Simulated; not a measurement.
# Rock-salt NbC, an end member of the NbC–TaC series (64 atoms): cheaper and dearer calculations compared, part 2 of 2

One fixed geometry of rock-salt NbC, an end member of the NbC–TaC series (64 atoms) is solved on a ladder of settings.

Kohn-Sham DFT, PBE, PAW (set soft_2), plane waves.

So far. Step 4 (Norm-conserving potentials (1116 eV)): Forces differ from the reference by 1.0 meV/Å r.m.s., 0.15 % of their size; the pressure by +0.021 GPa. It took 6.1 min and 11 cycles; the reference's time can't be set against it, since the two runs asked for unlike analyses. Step 5 (Functional revPBE): Forces differ from the reference by 5.3 meV/Å r.m.s., 0.75 % of their size; the pressure by +2.8 GPa.

## (6) Dispersion D3(BJ)+ATM

Semilocal functionals miss long-range dispersion, so a term for it is added. Such a term doesn't depend on the density, so the levels stay.

This step: Kohn-Sham DFT, PBE+D3(BJ) with three-body term, PAW (set soft_2), plane waves.

The input, input.yaml:

```yaml
crystal:
  lattice:
    - [8.94, 0.0, 0.0]
    - [0.0, 8.94, 0.0]
    - [0.0, 0.0, 8.94]
  atoms:
    [... the 64 atom lines of step 2 ...]
kpoints:
  mp_grid: { grid: [2, 2, 2] }
hamiltonian:
  xc: pbe
  dispersion: d3bjatm
scf:
  occupations: { method: gaussian, width: 0.05 }
output:
  forces: true
  stress: true
  populations: true
  dos:
    method: { smearing: { sigma: 0.1 } }
    de: 0.1
    projected: { site_lists: { C: [C], Nb: [Nb] } }
  eigenvalues: true
```

On the command line:

```
$ dft run input.yaml --threads 4 --pin off --max-ram 8192MiB --backend cpu --events-out ev --progress --plain --runs-dir out
```

Numbers of over 12 decimals in the logs are rounded to 6 here.

Output:

```text
[...]
Crystal: 64 atoms, lattice volume = 714.517 Å³
Basis set: ecut = 420 eV, 13949 PW (Γ), exchange–correlation on 120×120×120 points (8 copies of the dense FFT grid, shifted against one another)
Bands: 336, of which v1, the nominal top of the filled ones, is band 272 counted from 1 (271 counted from 0)
Symmetry: 1 space group operations
[...]
k-points: 8
[...]
SCF iter   1: F=—  HF=-153762.642604 eV  |F-HF|=—  |Δ(HF+E_count)|=         —  Δρ=7.46e-3  dr2=6.25e-1  ethr=1.77e-3  ⟨swp⟩=4.4  Hψ=9731  notcnv=0  defer=120
[...]
SCF iter   6: F=—  HF=-153762.517727 eV  |F-HF|=—  |Δ(HF+E_count)|=   1.04e-4  Δρ=1.09e-5  dr2=6.53e-7  ethr=5.36e-9  ⟨swp⟩=3.0  Hψ=4631  notcnv=0  defer=330
SCF iter   7: F=-153762.517727 eV  HF=-153762.517727 eV  |F-HF|=2.48e-8  |Δ(HF+E_count)|=   7.89e-8  Δρ=2.39e-6  dr2=4.59e-8  ethr=1.84e-11  ⟨swp⟩=9.6  Hψ=10648  notcnv=0
SCF 1 converged in 7 iterations: F = -153762.517727 eV  dr2 = 4.59e-8
[...]
SCF converged after 7 iterations
Free energy (F): -153762.517727 eV
[...]
Internal energy: -153762.480025 eV  (E = F + TS)
E sigma→0 (E₀):  -153762.498876 eV
Entropy (-TS):   -0.037702 eV (-0.589 meV/atom)
Fermi energy:    18.558732 eV
[...]
Σ components = -153762.517727   (vs F -153762.517727, Δ=0.00e0)
--- Forces (eV/Å), atoms counted from 1 ---
  atom   1  Nb    -0.41888714     0.45457045    -0.46406701
  atom   2  C      0.21563804    -0.71800348    -0.45750371
  atom   3  Nb     0.61632535    -0.31893590     0.12951158
  atom   4  C      0.12495035    -1.21468873     0.35431036
[...]
atom  64  C      1.20157394    -0.93441505     0.94024913
  max |Σ_I F_I| component: 1.72e-5 eV/Å
--- Stress (GPa, compression-positive) ---
       -0.630494      -0.086917      -0.079358
       -0.086917      -0.368660       0.234372
       -0.079358       0.234372      -0.395425
  P = ⅓ Tr σ = -0.4649 GPa (-4.649 kbar)
--- Band table (eV; the first three rows and the last of 8) ---
[...]
--- Löwdin populations: 64 sites ---
  site symbol       q [e]
     0     Nb     12.3069
     1      C      4.6715
     2     Nb     12.2909
[...]
63      C      4.6284
  spilling = 0.002799 (of n_electrons = 544.000000)
```

It took 80 s on 4 threads of Arm Neoverse V2, shared host; peak memory 5.1 GiB.

Forces differ from the reference by 1.2 meV/Å r.m.s., 0.17 % of their size; the pressure by -6.0 GPa.

## (7) What each setting buys

Differences are against the plane-wave reference (Kohn-Sham DFT, PBE, PAW (set soft_2), plane waves), whose r.m.s. force component is 0.702 eV/Å. Times are for 4 threads of Arm Neoverse V2, shared host. The reference's time includes grids, which some other runs skip.

```
                                 run  Δ force, r.m.s. (meV/Å)  share of r.m.s. force (%)  Δ pressure (GPa)  cycles     time  host memory (GiB)
                           reference                        -                          -                 -       7     86 s                5.1
                     functional RPBE                     7.00                      0.998              3.80       7     81 s                5.1
norm-conserving potentials (1116 eV)                     1.02                      0.146            0.0206      11  6.1 min                6.7
                   functional revPBE                     5.29                      0.754              2.77       7     78 s                5.1
               dispersion D3(BJ)+ATM                     1.20                      0.171             -5.96       7     80 s                5.1
```

## (8) The reference in detail

The comparisons rest on this run, so its electronic structure is set out here.

Length of the force by element:

```
element  coordination  atoms  mean length of the force (eV/Å)  spread  least  most
      C           all     32                             1.19   0.508  0.562  2.38
     Nb           all     32                             1.09   0.300  0.590  1.95
```

Löwdin charges by element (they lack the spilled electrons, 0.024 e an atom on average):

```
element  coordination  atoms  mean charge (e)  spread   least    most
      C           all     32           -0.650  0.0191  -0.697  -0.609
     Nb           all     32            0.697  0.0177   0.657   0.731
```

Density of states as counts of states in windows of 1 eV (from the Fermi level), total and the larger projections:

```
from (eV)  to (eV)  total  Nb d   C p  Nb s   C s
      -14      -13    0.2   0.0   0.0   0.2   0.1
      -13      -12    4.6   0.1   0.1   2.5   1.8
      -12      -11   27.1   8.1   0.3   4.1  13.8
      -11      -10   30.8   7.8   0.4   2.2  19.2
      -10       -9    1.4   0.1   0.0   0.0   1.2
       -9       -8    0.0   0.0   0.0   0.0   0.0
       -8       -7    1.0   0.4   0.4   0.2   0.0
       -7       -6   14.7   6.3   6.3   1.6   0.3
       -6       -5   29.2  11.9  13.8   2.3   0.6
       -5       -4   73.5  34.9  34.4   1.0   1.1
       -4       -3   56.7  27.9  26.7   0.2   0.6
       -3       -2   10.5   5.5   4.5   0.1   0.1
       -2       -1   11.2   5.1   5.7   0.0   0.0
       -1        0   27.3  16.6   9.6   0.2   0.4
        0        1   18.3  15.1   2.5   0.1   0.3
        1        2   46.5  35.2   9.2   0.5   0.8
```

The stored curve holds about 288 of the 544 electrons; the rest, give or take the few that broadening carries across the Fermi level, lie in deeper levels below its range.

The levels nearest the highest filled one (over half full), pooled over k-points and spins:

```
level less the highest filled one (eV)  occupation
                               -0.0382        1.79
                               -0.0304        1.70
                                -0.029        1.68
                               -0.0214        1.56
                               -0.0098        1.34
                                     0        1.13
                                0.0079       0.957
                                 0.009       0.933
                                0.0264       0.564
                                0.0291       0.513
                                0.0442        0.28
                                0.0563       0.155
```

Valence density in the ac plane at fractional y = 0.001, with atoms of Nb and C within 0.2 Å of it. It is the smooth field of the valence electrons, not physical close to the nuclei.

Ten even steps from '_' (0.2 e/Å³) to '@' (5.0 e/Å³), each cell a mean:
```
@@##::__..::::::..__::##@@@@==____::::::..____==@@
==::______......______::==--..______....______..--
__________________________________________________
__________..::..________....______..::::__________
::..____::##%%++..____..::::..__..==####--____..::
--::....++@@@@%%--__..::----..__::%%@@@@++..__..::
--::....==@@@@%%::____::::::..__::##@@@@++..__..::
....____..==++--________....______--++++..______..
____________________________________..____________
--..__________________..::::________....________::
@@**..____..::..____..**%%##--____..::::..____--%%
@@%%--__..::--::..__--%%@@@@++..__..----::....++@@
@@##::__..::--::..__::##@@%%==____..::::::__..==%%
==::______..::..______::==--..______......____..--
____________..____________________________________
__________::--::________....______..::::..________
::..____::##@@%%--__..::::::..__..++%%%%==____..::
--::..__--@@@@@@++....::----..__::##@@@@**..__..::
--::____::##@@%%--__..::::::..__..**@@@@++..__..::
....______::==--..____......______::====..______..
__________________________________________________
::..________..________..--::________....________::
%%++..__..::::..____..**@@%%--____..::::..____--##
@@%%--__..----::..__--%%@@@@**....::----..__..++@@
```
Columns run along a (8.9 Å), rows up along c (8.9 Å). Atoms in or near the plane, at fractional coordinates: Nb at (0.00, 0.00), C at (0.25, 0.00), Nb at (0.26, 0.26), C at (0.00, 0.25), Nb at (0.00, 0.50), C at (0.25, 0.49), Nb at (0.24, 0.75), C at (0.00, 0.75), Nb at (0.50, 0.01), C at (0.74, 0.01), Nb at (0.75, 0.25), C at (0.49, 0.26), Nb at (0.50, 0.50), C at (0.75, 0.50) and more.

Electrostatic potential energy in the ac plane at fractional y = 0.001, with atoms of Nb and C within 0.2 Å of it. With pseudopotentials it is smooth inside the atoms' cores, unlike the true potential.

Ten even steps from '_' (-69 eV) to '@' (18 eV), each cell a mean:
```
__::**@@@@++--**@@@@**--__..==%%@@##--==%%@@%%++..
==**%%@@@@@@%%@@@@@@%%**++++##@@@@@@%%%%@@@@@@##++
%%@@@@@@@@@@@@@@@@@@@@@@%%%%@@@@@@@@@@@@@@@@@@@@%%
@@@@@@@@%%##**##@@@@@@@@%%@@@@@@@@%%**##%%@@@@@@@@
++%%@@%%**--::==##@@@@##==++%%@@##==::::**%%@@@@**
..++@@%%==____..**@@@@++..::##@@**::____--%%@@##::
::**@@%%==..__::**@@@@**--==%%@@**::____==%%@@%%--
##@@@@@@##====++%%@@@@@@%%%%@@@@%%++====##@@@@@@%%
@@@@@@@@@@%%%%%%@@@@@@@@@@@@@@@@@@@@%%%%@@@@@@@@@@
++##%%@@@@@@@@@@@@@@@@##****%%@@@@@@@@@@@@@@@@%%**
..--##@@@@%%**##@@@@##--..::++%%@@%%**++%%@@%%++::
__..**@@@@++..--%%@@**..____==%%@@##::..**@@%%==__
__--**@@@@++..--%%@@**::__..==%%@@##----##@@%%++..
==**%%@@@@%%**##@@@@%%**==++##@@@@@@%%%%@@@@@@##++
%%@@@@@@@@@@%%@@@@@@@@@@%%%%@@@@@@@@@@@@@@@@@@@@%%
@@@@@@@@%%##++**%%@@@@@@@@@@@@@@@@##****%%@@@@@@@@
++%%@@@@##--..::++%%@@**==**@@@@##==....++%%@@@@**
..++@@@@++..____==%%%%==__::%%@@**::____--##@@##::
::**@@@@**::..::++%%@@**--++%%@@##--__..==%%@@%%--
##%%@@@@%%**++**%%@@@@@@%%%%@@@@%%**++++##@@@@@@%%
@@@@@@@@@@@@%%@@@@@@@@@@@@@@@@@@@@@@%%%%@@@@@@@@@@
**##@@@@@@@@@@@@@@@@%%##****%%@@@@@@%%@@@@@@@@%%**
..--##@@@@**==##@@@@##--..::++%%@@##==++%%@@%%**::
__..**%%%%--__==%%@@**..____--%%%%++__::##@@%%==__
```
Columns run along a (8.9 Å; values clipped at the 3rd and 97th percentile), rows up along c (8.9 Å). Atoms in or near the plane, at fractional coordinates: Nb at (0.00, 0.00), C at (0.25, 0.00), Nb at (0.26, 0.26), C at (0.00, 0.25), Nb at (0.00, 0.50), C at (0.25, 0.49), Nb at (0.24, 0.75), C at (0.00, 0.75), Nb at (0.50, 0.01), C at (0.74, 0.01), Nb at (0.75, 0.25), C at (0.49, 0.26), Nb at (0.50, 0.50), C at (0.75, 0.50) and more.

Mean Löwdin charges: C -0.65, Nb +0.70 e. Within 0.4 eV of the Fermi level the largest share is Nb d (62 % of the projected weight).

## (9) Local order

These statistics describe the geometry on which the runs were made.

Density 7.80 g/cm³, 11.16 Å³ an atom.

g(r), total and by pair (bins of 0.1 Å):

```
r (Å)  total    C-C   C-Nb  Nb-Nb
 1.95   0.00   0.00   0.00   0.00
 2.05   0.39   0.00   0.77   0.00
 2.15   2.81   0.00   5.61   0.00
 2.25   5.30   0.00  10.60   0.00
 2.35   2.19   0.00   4.39   0.00
 2.45   0.00   0.00   0.00   0.00
 2.55   0.00   0.00   0.00   0.00
 2.65   0.00   0.00   0.00   0.00
 2.75   0.00   0.00   0.00   0.00
 2.85   0.00   0.00   0.00   0.00
 2.95   0.06   0.12   0.00   0.12
 3.05   1.99   4.38   0.00   3.57
 3.15   5.42  10.30   0.00  11.40
 3.25   2.99   6.14   0.00   5.83
 3.35   0.20   0.40   0.00   0.40
 3.45   0.00   0.00   0.00   0.00
 3.55   0.00   0.00   0.00   0.00
 3.65   0.06   0.00   0.12   0.00
 3.75   0.70   0.00   1.41   0.00
 3.85   2.31   0.00   4.61   0.00
 3.95   1.52   0.00   3.04   0.00
 4.05   0.15   0.00   0.31   0.00
 4.15   0.00   0.00   0.00   0.00
 4.25   0.02   0.00   0.00   0.06
 4.35   0.42   0.76   0.00   0.94
 4.45   1.47   3.08   0.00   2.80
 4.55   0.66   1.34   0.00   1.29
 4.65   0.10   0.16   0.00   0.26
 4.75   0.00   0.00   0.00   0.00
 4.85   0.67   0.00   1.34   0.00
 4.95   3.84   0.00   7.68   0.00
 5.05   3.36   0.00   6.73   0.00
 5.15   0.66   0.00   1.33   0.00
 5.25   0.02   0.00   0.00   0.08
 5.35   1.14   2.47   0.00   2.08
 5.45   3.51   6.90   0.00   7.13
 5.55   2.22   4.48   0.00   4.41
 5.65   0.22   0.35   0.00   0.53
 5.75   0.01   0.03   0.00   0.00
 5.85   0.00   0.00   0.00   0.00
 5.95   0.00   0.00   0.00   0.00
 6.05   0.00   0.00   0.00   0.00
 6.15   0.13   0.32   0.00   0.20
 6.25   0.88   1.82   0.00   1.70
```

Bonds by pair of elements; cutoffs follow the first minimum of g(r), held within bounds set by covalent radii, and pairs that aren't listed don't count as bonded:

```
pair A-B  cutoff (Å)  bonds  mean length (Å)  spread (Å)  shortest (Å)  B about A  A about B
    C-Nb        2.81    192             2.24       0.069          2.07          6          6
```

How many atoms have how many bonded neighbours:

```
element  mean   6
      C     6  32
     Nb     6  32
```

Bond angles, per cent of each kind in bins of 5°:

```
angle (°)  C-Nb-C  Nb-C-Nb
    80–85     1.5      2.1
    85–90    40.6     37.1
    90–95    34.8     39.0
   95–100     3.1      1.9
  100–105     0.0      0.0
  105–110     0.0      0.0
  110–115     0.0      0.0
  115–120     0.0      0.0
  120–125     0.0      0.0
  125–130     0.0      0.0
  130–135     0.0      0.0
  135–140     0.0      0.0
  140–145     0.0      0.0
  145–150     0.0      0.0
  150–155     0.0      0.0
  155–160     0.0      0.0
  160–165     0.0      0.0
  165–170     0.4      0.2
  170–175     4.4      4.0
  175–180    15.2     15.8
```

Bond angles (no mean is given where the spread exceeds 20°):

```
  angle  count  mean (°)  spread (°)
 C-Nb-C    480         -           -
Nb-C-Nb    480         -           -
```

First main peaks of g(r), for some of the pairs, lie near 3.16 Å (C-C), 2.23 Å (C-Nb) and 3.16 Å (Nb-Nb). Counting bonds as in the table, all C atoms have 6 and all Nb atoms have 6 bonded neighbours.

The surroundings of C20, whose charge lies farthest from its element's mean, nearest first, numbered as they follow in the input and with coordinates relative to it.

```
atom      x      y      z  distance (Å)  bonds  Löwdin charge (e)     Fx     Fy  Fz (eV/Å)
 C20   0.00   0.00   0.00          0.00      6              -0.70  -0.54   0.32       0.49
Nb51   2.23  -0.04   0.20          2.24      6               0.70  -0.30   0.35      -1.89
Nb23  -0.03  -0.01  -2.26          2.26      6               0.73   0.22   0.53       1.14
Nb21  -0.02  -2.29   0.00          2.29      6               0.72  -0.33   0.88       0.56
Nb31  -0.10   0.09   2.31          2.31      6               0.68   0.41  -1.02      -0.21
 Nb5   0.01   2.32   0.10          2.32      6               0.70  -0.63  -0.17      -1.34
Nb19  -2.32   0.06   0.00          2.32      6               0.68   0.35  -0.33       0.74
 C18  -0.02  -2.17  -2.19          3.09      6              -0.65  -0.20  -0.48      -0.22
```

The column of bonds counts only the pairs C-Nb within 2.81 Å; other neighbours, such as metal atoms beside each other in a compound, aren't counted, and periodic images can show an atom twice.

## (10) Summary of results

```
free energy per atom        : -2402.0956 eV/atom
density                     : 7.803 g/cm³
pressure                    : 5.492 GPa
r.m.s. force component      : 0.7019 eV/Å
wall time of the 5 DFT runs : 12 min
```

Changes of model move the forces as follows: norm-conserving potentials (1116 eV) (0.15 %), dispersion D3(BJ)+ATM (0.17 %), functional revPBE (0.75 %) and functional RPBE (1.00 %). No finished run tests a higher cutoff or a denser k-mesh on its own, so convergence there is open, and in a cell without a clear gap sampling can be the largest error.

19 levels are partly filled, by over 2 % (on the run's k-points): at this level the cell shows no clear gap. Counting bonds as in the table, all C atoms have 6 and all Nb atoms have 6 bonded neighbours.

**Limits.** The geometry was built by rule, was displaced at random and isn't relaxed at this level: its force components are 0.70 eV/Å r.m.s. The pressure of 5.5 GPa belongs to a cell and atoms that aren't relaxed at this level.

[Logs are printed without paths, hosts, clocks, repeated set-up lines and the standing remarks that a program may print on its own settings, such as how far it seeks lower states.]

[Hosts, paths, dates, database ids (printed as entryN), source tags and the programs' standing remarks are cut or masked in the printed files.]
